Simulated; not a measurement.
# N on V(100): change of the work function, part 2 of 5

Wanted: Δφ(θ) for N/V(100), starting from the hollow site.

Plane-wave DFT, PBE, built-in PAW (the session's first sound run).

So far, work function, upper face (eV): step 2 (the clean slab) 3.71.

## Step 3: The covered slab, k-mesh 5×5×1, coverage 0.25 ML

System of this step: V20N (N/V(100)). The cell holds 21 atoms: 20 V and 1 N. Its edges and angles: a = 6.040 Å, b = 6.040 Å, c = 24.452 Å, α = 90.0°, β = 90.0°, γ = 90.0°. Vacuum lies along c.

The clean slab as it ended is repeated in the plane and the adsorbate is set on one face; the cell's size fixes the coverage, and the k-mesh shrinks with it to keep the sampling density about even. Adsorbate and upper layers relax, since the dipole depends on the height.

Contents of input.yaml:

```yaml
crystal:
  lattice:
    - [6.04, 0.0, 0.0]
    - [0.0, 6.04, 0.0]
    - [0.0, 0.0, 24.4519359621]
  atoms:
    - { symbol: V, position: [0.0, 0.0, 0.3680690156] }
    - { symbol: V, position: [0.25, 0.25, 0.4298228172] }
    - { symbol: V, position: [0.0, 0.0, 0.4897571097] }
    - { symbol: V, position: [0.25, 0.25, 0.5521547496] }
    - { symbol: V, position: [0.0, 0.0, 0.6042720891] }
    - { symbol: V, position: [0.0, 0.5, 0.3680690156] }
    - { symbol: V, position: [0.25, 0.75, 0.4298228172] }
    - { symbol: V, position: [0.0, 0.5, 0.4897571097] }
    - { symbol: V, position: [0.25, 0.75, 0.5521547496] }
    - { symbol: V, position: [0.0, 0.5, 0.6042720891] }
    - { symbol: V, position: [0.5, 0.0, 0.3680690156] }
    - { symbol: V, position: [0.75, 0.25, 0.4298228172] }
    - { symbol: V, position: [0.5, 0.0, 0.4897571097] }
    - { symbol: V, position: [0.75, 0.25, 0.5521547496] }
    - { symbol: V, position: [0.5, 0.0, 0.6042720891] }
    - { symbol: V, position: [0.5, 0.5, 0.3680690156] }
    - { symbol: V, position: [0.75, 0.75, 0.4298228172] }
    - { symbol: V, position: [0.5, 0.5, 0.4897571097] }
    - { symbol: V, position: [0.75, 0.75, 0.5521547496] }
    - { symbol: V, position: [0.5, 0.5, 0.6042720891] }
    - { symbol: "N", position: [0.25, 0.25, 0.6319309844] }
kpoints:
  mp_grid: { grid: [5, 5, 1] }
hamiltonian:
  xc: pbe
scf:
  occupations: { method: fermi_dirac, width: 0.1 }
  convergence: { dr2_threshold: 1.0e-08 }
efield:
  axis: 3
  dipole_correction: true
  ramp_position: 0.97
  ramp_width: 0.06
relax:
  f_tol: 0.02
  max_steps: 60
  constraints: [{ sites: [0, 1, 5, 6, 10, 11, 15, 16] }]
output:
  bader: true
  dos: { projected: true, e_range: [-8, 4] }
  write_potential: true
  write_density: true
  volumetric_format: npy
  elf: true
```

Started as:

```
> dft run input.yaml --threads 4 --pin off --max-ram 6144MiB --backend cpu --events-out ev --progress --plain --runs-dir out
```

Numbers of over 12 decimals in the logs are rounded to 6 here.

Output:

```text
[...]
Crystal: 21 atoms, lattice volume = 892.046 Å³
Basis set: ecut = 420 eV, 17397 PW (Γ), exchange–correlation on 90×90×360 points (8 copies of the dense FFT grid, shifted against one another)
Bands: 159, of which v1, the nominal top of the filled ones, is band 133 counted from 1 (132 counted from 0)
Symmetry: 8 space group operations
[...]
k-points: 6 of 25
[...]
SCF iter   1: F=—  HF=-58623.438592 eV  |F-HF|=—  |Δ(HF+E_count)|=         —  Δρ=9.73e-3  dr2=3.43e0  ethr=1.77e-3  p=-0.037 e·Å  D=-7.51e-3 V/Å  ΔV_dip=0.18 eV  dr2_dipole=6.38e-1  V_vac-E_F(+/−)=4.03/3.84 eV  ⟨swp⟩=12.2  Hψ=4653  notcnv=0
[...]
SCF iter  12: F=-58623.344744 eV  HF=-58623.344744 eV  |F-HF|=2.44e-9  |Δ(HF+E_count)|=   2.87e-9  Δρ=2.18e-7  dr2=6.00e-10  ethr=3.77e-12  p=-0.042 e·Å  D=-8.44e-3 V/Å  ΔV_dip=0.21 eV  dr2_dipole=6.06e-11  V_vac-E_F(+/−)=4.04/3.84 eV  ⟨swp⟩=9.2  Hψ=5201  notcnv=0
SCF 1 converged in 12 iterations: F = -58623.344744 eV  dr2 = 6.00e-10
[...]
relax step   1: F+E_penalty+E_count = -58623.34474365 eV  Δ(F+E_penalty+E_count) = +0.000e0 eV  max|allowed force component| = 2.323e0 eV/Å  Δτ_max = 0.0000 Å  (12 SCF iters, accepted)
[...]
SCF iter  10: F=-58624.051870 eV  HF=-58624.051870 eV  |F-HF|=2.34e-8  |Δ(HF+E_count)|=   1.49e-7  Δρ=6.64e-7  dr2=5.18e-9  ethr=3.77e-12  p=0.001 e·Å  D=2.75e-4 V/Å  ΔV_dip=-0.01 eV  dr2_dipole=6.59e-10  V_vac-E_F(+/−)=3.83/3.84 eV  ⟨swp⟩=9.5  Hψ=6865  notcnv=0
SCF 2 converged in 10 iterations: F = -58624.051870 eV  dr2 = 5.18e-9
relax step   2: F+E_penalty+E_count = -58624.05186990 eV  Δ(F+E_penalty+E_count) = -7.071e-1 eV  max|allowed force component| = 1.262e0 eV/Å  Δτ_max = 0.1302 Å  (10 SCF iters, accepted)
[...]
SCF iter  11: F=-58624.190935 eV  HF=-58624.190935 eV  |F-HF|=1.91e-9  |Δ(HF+E_count)|=   6.90e-8  Δρ=5.49e-7  dr2=5.27e-9  ethr=3.77e-12  p=0.014 e·Å  D=2.92e-3 V/Å  ΔV_dip=-0.07 eV  dr2_dipole=9.87e-10  V_vac-E_F(+/−)=3.77/3.84 eV  ⟨swp⟩=10.8  Hψ=6536  notcnv=0
SCF 3 converged in 11 iterations: F = -58624.190935 eV  dr2 = 5.27e-9
[...]
relax step   3: F+E_penalty+E_count = -58624.19093515 eV  Δ(F+E_penalty+E_count) = -1.391e-1 eV  max|allowed force component| = 1.250e0 eV/Å  Δτ_max = 0.1818 Å  (11 SCF iters, accepted)
[...]
relax step   4: F+E_penalty+E_count = -58624.21201988 eV  Δ(F+E_penalty+E_count) = -2.108e-2 eV  max|allowed force component| = 6.898e-1 eV/Å  Δτ_max = 0.1939 Å  (11 SCF iters, accepted)
[...]
relax step   5: F+E_penalty+E_count = -58624.31429250 eV  Δ(F+E_penalty+E_count) = -1.023e-1 eV  max|allowed force component| = 5.547e-2 eV/Å  Δτ_max = 0.1068 Å  (10 SCF iters, accepted)
SCF iter   1: F=—  HF=-58624.330206 eV  |F-HF|=—  |Δ(HF+E_count)|=         —  Δρ=3.33e-3  dr2=3.98e-1  ethr=5.32e-4  p=0.013 e·Å  D=2.66e-3 V/Å  ΔV_dip=-0.06 eV  dr2_dipole=2.34e-2  V_vac-E_F(+/−)=3.77/3.83 eV  ⟨swp⟩=2.0  Hψ=1620  notcnv=0
[...]
SCF iter   9: F=-58624.318063 eV  HF=-58624.318063 eV  |F-HF|=1.07e-8  |Δ(HF+E_count)|=   1.80e-8  Δρ=5.80e-7  dr2=5.06e-9  ethr=3.77e-12  p=0.014 e·Å  D=2.83e-3 V/Å  ΔV_dip=-0.07 eV  dr2_dipole=3.01e-10  V_vac-E_F(+/−)=3.77/3.84 eV  ⟨swp⟩=11.5  Hψ=6665  notcnv=0
SCF 6 converged in 9 iterations: F = -58624.318063 eV  dr2 = 5.06e-9
relax step   6: F+E_penalty+E_count = -58624.31806261 eV  Δ(F+E_penalty+E_count) = -3.770e-3 eV  max|allowed force component| = 8.441e-3 eV/Å  Δτ_max = 0.0215 Å  (9 SCF iters, accepted)
NSCF: frozen V_eff on 6 k-points
[...]
SCF converged after 9 iterations
Free energy (F): -58624.318063 eV
[...]
Internal energy: -58623.364861 eV  (E = F + TS)
E sigma→0 (E₀):  -58623.841462 eV
Entropy (-TS):   -0.953202 eV (-45.391 meV/atom)
Fermi energy:    2.621843 eV
Dipole field:    D = 0.002817 V/Å  (p = 0.013886 e·Å, saw-weighted, corrected)
Work function:   Φ+ = 3.7702 eV   Φ− = 3.8390 eV
[...]
--- Forces (eV/Å), atoms counted from 1 ---
  atom   1  V      0.01648854     0.01648854     1.16607882
  atom   2  V      0.00000000     0.00000000    -1.37642865
  atom   3  V      0.00577258     0.00577258     0.00281457
  atom   4  V      0.00000000     0.00000000    -0.00680107
  atom   5  V     -0.00046607    -0.00046607    -0.00000443
  atom   6  V      0.01648854    -0.01648854     1.16607882
  atom   7  V      0.00000000     0.00000000    -1.16434905
  atom   8  V      0.00577258    -0.00577258     0.00281457
  atom   9  V      0.00000000     0.00000000    -0.00063141
  atom  10  V     -0.00046607     0.00046607    -0.00000443
  atom  11  V     -0.01648854     0.01648854     1.16607882
  atom  12  V      0.00000000     0.00000000    -1.16434905
  atom  13  V     -0.00577258     0.00577258     0.00281457
  atom  14  V      0.00000000     0.00000000    -0.00063141
  atom  15  V      0.00046607    -0.00046607    -0.00000443
  atom  16  V     -0.01648854    -0.01648854     1.16607882
  atom  17  V      0.00000000     0.00000000    -0.97163567
  atom  18  V     -0.00577258    -0.00577258     0.00281457
  atom  19  V     -0.00000000     0.00000000     0.00092747
  atom  20  V      0.00046607     0.00046607    -0.00000443
  atom  21  N      0.00000000     0.00000000     0.00844113
  max |Σ_I F_I| component: 9.81e-5 eV/Å
--- Band table (eV; the first three rows and the last of 6) ---
  k-point 0: bands = [... 129 lower, 2.8126, 2.8126, 2.8615, 2.8898, 2.8898, 2.9359, 2.9600, 2.9600, ... 22 higher]
  k-point 1: bands = [... 129 lower, 2.5902, 2.6879, 2.7263, 2.7935, 2.8529, 2.9564, 2.9707, 3.0438, ... 22 higher]
  k-point 2: bands = [... 129 lower, 2.4272, 2.5033, 2.5389, 2.6239, 2.6855, 2.7544, 2.8202, 2.8904, ... 22 higher]
  k-point 5: bands = [... 129 lower, 2.1030, 2.1486, 2.1498, 2.2396, 2.3369, 2.5618, 2.6429, 2.8555, ... 22 higher]
--- Relaxed structure (6 steps of the walk, 6 accepted, 0 SCFs on fresh bases) ---
  F+E_penalty+E_count = -58624.31806261 eV   max|allowed force component| = 8.441e-3 eV/Å
  atoms:
    - { symbol: V, position: [0.0, 0.0, 0.3680690156] }
    - { symbol: V, position: [0.250000, 0.250000, 0.429823] }
    - { symbol: V, position: [-0.00389356, -0.00389356, 0.489783] }
    - { symbol: V, position: [0.250000, 0.250000, 0.543541] }
    - { symbol: V, position: [0.019256, 0.019256, 0.608451] }
    - { symbol: V, position: [0.0, 0.500000, 0.3680690156] }
    - { symbol: V, position: [0.250000, 0.75, 0.429823] }
    - { symbol: V, position: [-0.00389356, 0.503894, 0.489783] }
    - { symbol: V, position: [0.250000, 0.75, 0.553682] }
    - { symbol: V, position: [0.019256, 0.480744, 0.608451] }
    - { symbol: V, position: [0.500000, 0.0, 0.3680690156] }
    - { symbol: V, position: [0.75, 0.250000, 0.429823] }
    - { symbol: V, position: [0.503894, -0.00389356, 0.489783] }
    - { symbol: V, position: [0.75, 0.250000, 0.553682] }
    - { symbol: V, position: [0.480744, 0.019256, 0.608451] }
    - { symbol: V, position: [0.500000, 0.500000, 0.3680690156] }
    - { symbol: V, position: [0.75, 0.75, 0.429823] }
    - { symbol: V, position: [0.503894, 0.503894, 0.489783] }
    - { symbol: V, position: [0.75, 0.75, 0.554166] }
    - { symbol: V, position: [0.480744, 0.480744, 0.608451] }
    - { symbol: N, position: [0.250000, 0.250000, 0.627682] }
--- Bader charges: 21 sites ---
  site symbol  charge [e]  shift [e]
     0      V     -0.0876     0.0001
     1      V      0.0465     0.0002
     2      V      0.1229     0.0009
     3      V      0.2900     0.0005
     4      V      0.2613     0.0006
     5      V     -0.0876     0.0001
     6      V      0.0080     0.0007
     7      V      0.1230     0.0009
     8      V      0.0432     0.0006
     9      V      0.2613     0.0006
    10      V     -0.0876     0.0001
    11      V      0.0080     0.0007
    12      V      0.1230     0.0009
    13      V      0.0433     0.0006
    14      V      0.2613     0.0006
    15      V     -0.0876     0.0001
    16      V      0.0109     0.0004
    17      V      0.1229     0.0009
    18      V     -0.0675     0.0024
    19      V      0.2612     0.0006
    20      N     -1.5688     0.0001
  estimated error of the sums over rays = 9.2e-4 e
```

The job ended after 3.9 min (4 threads of Arm Neoverse V2, shared host; peak memory 3.2 GiB; 15 min of CPU time).

This run has no spin polarisation although its electron count is odd.

Step by step:

```
step  energy less that of the first step (eV)  largest force component (eV/Å)
   1                                   0.0000                          2.3229
   2                                  -0.7071                          1.2617
   3                                  -0.8462                          1.2502
   4                                  -0.8673                          0.6898
   5                                  -0.9695                          0.0555
   6                                  -0.9733                          0.0084
```

The run keeps the 8 symmetry operations that it works with, so distortions that break them were not tested.

The atoms that moved most (Å):

```
atom      dx      dy      dz  length
  V4   0.000   0.000  -0.211   0.211
  V5   0.116   0.116   0.102   0.194
 V15  -0.116   0.116   0.102   0.194
 V10   0.116  -0.116   0.102   0.194
 V20  -0.116  -0.116   0.102   0.194
 N21   0.000   0.000  -0.104   0.104
 V19   0.000   0.000   0.049   0.049
  V9   0.000   0.000   0.037   0.037
```

Final coordinates:

```xyz
21
Lattice="6.0400 0.0000 0.0000 0.0000 6.0400 0.0000 0.0000 0.0000 24.4519" Properties=species:S:1:pos:R:3
V     0.0000    0.0000    9.0000
V     1.5100    1.5100   10.5100
V    -0.0235   -0.0235   11.9761
V     1.5100    1.5100   13.2906
V     0.1163    0.1163   14.8778
V     0.0000    3.0200    9.0000
V     1.5100    4.5300   10.5100
V    -0.0235    3.0435   11.9761
V     1.5100    4.5300   13.5386
V     0.1163    2.9037   14.8778
V     3.0200    0.0000    9.0000
V     4.5300    1.5100   10.5100
V     3.0435   -0.0235   11.9761
V     4.5300    1.5100   13.5386
V     2.9037    0.1163   14.8778
V     3.0200    3.0200    9.0000
V     4.5300    4.5300   10.5100
V     3.0435    3.0435   11.9761
V     4.5300    4.5300   13.5504
V     2.9037    2.9037   14.8778
N     1.5100    1.5100   15.3480
```

This step gave:

```
energy at zero smearing        : -58623.8415 eV
work function, upper face      : 3.770 eV
work function, lower face      : 3.839 eV
dipole along the normal        : 0.01389 e·Å
step between the vacuum levels : -0.06888 eV
```

Running mean over 1.51 Å of the planar mean; the ramp of the sawtooth is left out. Table of electron's electrostatic potential energy less the Fermi level by z:

```
z (Å)  electron's electrostatic potential energy less the Fermi level (eV)
  3.0                                                                 3.84
  3.5                                                                 3.84
  4.0                                                                 3.84
  4.5                                                                 3.84
  5.0                                                                 3.83
  5.5                                                                 3.81
  6.0                                                                 3.75
  6.5                                                                 3.59
  7.0                                                                 3.14
  7.5                                                                 1.85
  8.0                                                                -1.27
  8.5                                                                -4.93
  9.0                                                                -7.42
  9.5                                                                -7.89
 10.0                                                                -7.83
 10.5                                                                -7.90
 11.0                                                                -8.09
 11.5                                                                -8.12
 12.0                                                                -8.01
 12.5                                                                -7.86
 13.0                                                                -7.82
 13.5                                                                -8.08
 14.0                                                                -8.65
 14.5                                                                -9.06
 15.0                                                                -8.24
 15.5                                                                -4.99
 16.0                                                               -0.827
 16.5                                                                 2.35
 17.0                                                                 3.37
 17.5                                                                 3.65
 18.0                                                                 3.73
 18.5                                                                 3.76
 19.0                                                                 3.77
 19.5                                                                 3.77
 20.0                                                                 3.77
 20.5                                                                 3.77
 21.0                                                                 3.77
```

The density of states has structure finer than the step of the table below, so its rows give means over 0.25 eV, whole bins alone (the curve runs from -8 to 1.29 eV). Peaks (eV: height): -1.620: 61.6, -1.440: 60.9, -1.080: 89.4, -0.900: 75.9, -0.300: 47.4, 0.270: 53.8, 0.510: 43.4.

Table of density of states by energy, zero at the Fermi level; means over each step:

| energy (eV) | density of states (states/eV a cell) |
| --- | --- |
| -6.25 | 0 |
| -6.00 | 0.810 |
| -5.75 | 1.71 |
| -5.50 | 2.88 |
| -5.25 | 2.59 |
| -5.00 | 13.2 |
| -4.75 | 2.45 |
| -4.50 | 7.92 |
| -4.25 | 6.07 |
| -4.00 | 2.82 |
| -3.75 | 5.50 |
| -3.50 | 4.87 |
| -3.25 | 8.24 |
| -3.00 | 11.0 |
| -2.75 | 19.4 |
| -2.50 | 21.4 |
| -2.25 | 25.8 |
| -2.00 | 21.3 |
| -1.75 | 22.0 |
| -1.50 | 32.7 |
| -1.25 | 28.2 |
| -1.00 | 42.9 |
| -0.75 | 34.7 |
| -0.50 | 34.3 |
| -0.25 | 34.3 |
| 0.00 | 25.1 |
| 0.25 | 34.9 |
| 0.50 | 32.9 |
| 0.75 | 24.1 |
| 1.00 | 21.3 |

Projected DOS per atom over height of the atomic layer and energy from the Fermi level. Layers: V4 V4 V4 V4 V4 N from below.

Ten even steps from '0' (0.00 states/eV) to '9' (3.19 states/eV), each cell a mean:
```
723150
722160
932350
634450
645450
666650
443551
243330
444320
234310
011100
000000
000001
000006
000019
000016
000000
000000
000000
000000
000000
000000
```
Columns: height of the atomic layer (Å) from 9 to 15.3 (not evenly spaced); rows upwards: energy from the Fermi level (eV) from -7.96 to 1.25.

ELF in the ca plane at fractional y = 0.250, with atoms of V and N within 0.2 Å of it. It is the smooth field of the valence electrons, not physical close to the nuclei.

Ten even steps from '0' (0.00) to '9' (0.81), each cell a mean:
```
23333466423455554324654432100000000000000000
24455653222235532222366654210000000000000000
35677642588524524786236665310000000000000000
46788622788713416988325665321000000000000000
46777632699613425897225665321000000000000000
34566652355325532554256654310000000000000000
23444565311355543213565543210000000000000000
22333467544565565445643332100000000000000000
23333566433456653235433443210000000000000000
24455653222246532222357886410000000000000000
35677642588525336872388899621000000000000000
46777622789723248894385399631000000000000000
45777632799624238983387699631000000000000000
34566652355336424542379998520000000000000000
23444565211256642123445665310000000000000000
22333467644565555456532332100000000000000000
```
Columns run along c (16.0 Å, from fractional 0.29 to 0.95 of the cell), rows up along a (6.0 Å). Atoms in or near the plane, at fractional coordinates: V at (0.43, 0.25), V at (0.54, 0.25), V at (0.43, 0.75), V at (0.55, 0.75), N at (0.63, 0.25).

Valence density in the ca plane at fractional y = 0.250, with atoms of V and N within 0.2 Å of it. It is the smooth field of the valence electrons, not physical close to the nuclei.

Ten steps, logarithmic in the rise over the least value, from '0' (0 e/Å³) to '9' (14 e/Å³), each cell a mean:
```
00001122222222222222222110000000000000000000
00001112344322222343221100000000000000000000
00001112688522225786321100000000000000000000
00001113799732236998421100000000000000000000
00001113799632226897421100000000000000000000
00001112466422223565321100000000000000000000
00001122222222222222221100000000000000000000
00001122222222222222222110000000000000000000
00001122222222222222222210000000000000000000
00001112344322223432233331000000000000000000
00001112688522247874345642100000000000000000
00001113799732258995356763100000000000000000
00001113799632248985356653100000000000000000
00001112466422235653234532000000000000000000
00001122222222222222222221000000000000000000
00001122222222222222222110000000000000000000
```
Columns run along c (16.0 Å, from fractional 0.29 to 0.95 of the cell), rows up along a (6.0 Å). Atoms in or near the plane, at fractional coordinates: V at (0.43, 0.25), V at (0.54, 0.25), V at (0.43, 0.75), V at (0.55, 0.75), N at (0.63, 0.25).

Electrostatic potential energy in the ca plane at fractional y = 0.250, with atoms of V and N within 0.2 Å of it. With pseudopotentials it is smooth inside the atoms' cores, unlike the true potential.

Ten even steps from '0' (-29 eV) to '9' (7 eV), each cell a mean:
```
99999999888899998888888999999999999999999999
99999998633689987435789999999999999999999999
99999986100168972000589999999999999999999999
99999984022058860120389999999999999999999999
99999985011058861010489999999999999999999999
99999997311379985112689999999999999999999999
99999998766889998767889999999999999999999999
99999899999999999988888899999999999999999999
99999999888899988888888899999999999999999999
99999998633689875347887789999999999999999999
99999986100168840003762149999999999999999999
99999984021058720211630018999999999999999999
99999985011058720102640028999999999999999999
99999997311379862015875479999999999999999999
99999998877889987678888899999999999999999999
99999899999999999999888899999999999999999999
```
Columns run along c (16.0 Å, from fractional 0.29 to 0.95 of the cell; values clipped at the 3rd and 97th percentile), rows up along a (6.0 Å). Atoms in or near the plane, at fractional coordinates: V at (0.43, 0.25), V at (0.54, 0.25), V at (0.43, 0.75), V at (0.55, 0.75), N at (0.63, 0.25).

The relaxation took 6 steps and lowered the energy by 0.97 eV; the largest force on the free atoms ends at 0.0084 eV/Å.

By hand: a sheet of dipoles makes a step −p/(ε₀A) in the electron's potential. With e/ε₀ = 180.95 V·Å, p = 0.01389 e·Å and A = 36.48 Å², that is −180.95 × (0.01389) / 36.48 = -0.069 eV, and the two vacuum levels of the run differ by -0.069 eV.

The covered face has 3.77 eV, +0.06 eV against the clean one; the bare back face has moved by +0.01 eV, a measure of how thin the slab is.

(Part 2 of 5 ends here.)

[Logs are printed without paths, hosts, clocks, repeated set-up lines and the standing remarks that a program may print on its own settings, such as how far it seeks lower states.]

[Hosts, paths, dates, database ids (printed as entryN), source tags and the programs' standing remarks are cut or masked in the printed files.]

[Maps of the electrostatic potential energy from the program leave out the sawtooth potential of an applied field or a dipole correction, so their vacuum need not be flat; planar profiles and work functions include it.]

[The density of states shown here was stored with 400 of the rows of the run's finer table, so its peaks can read low, often by over a quarter, or be missed, and its means over a window can be off by a tenth or more.]
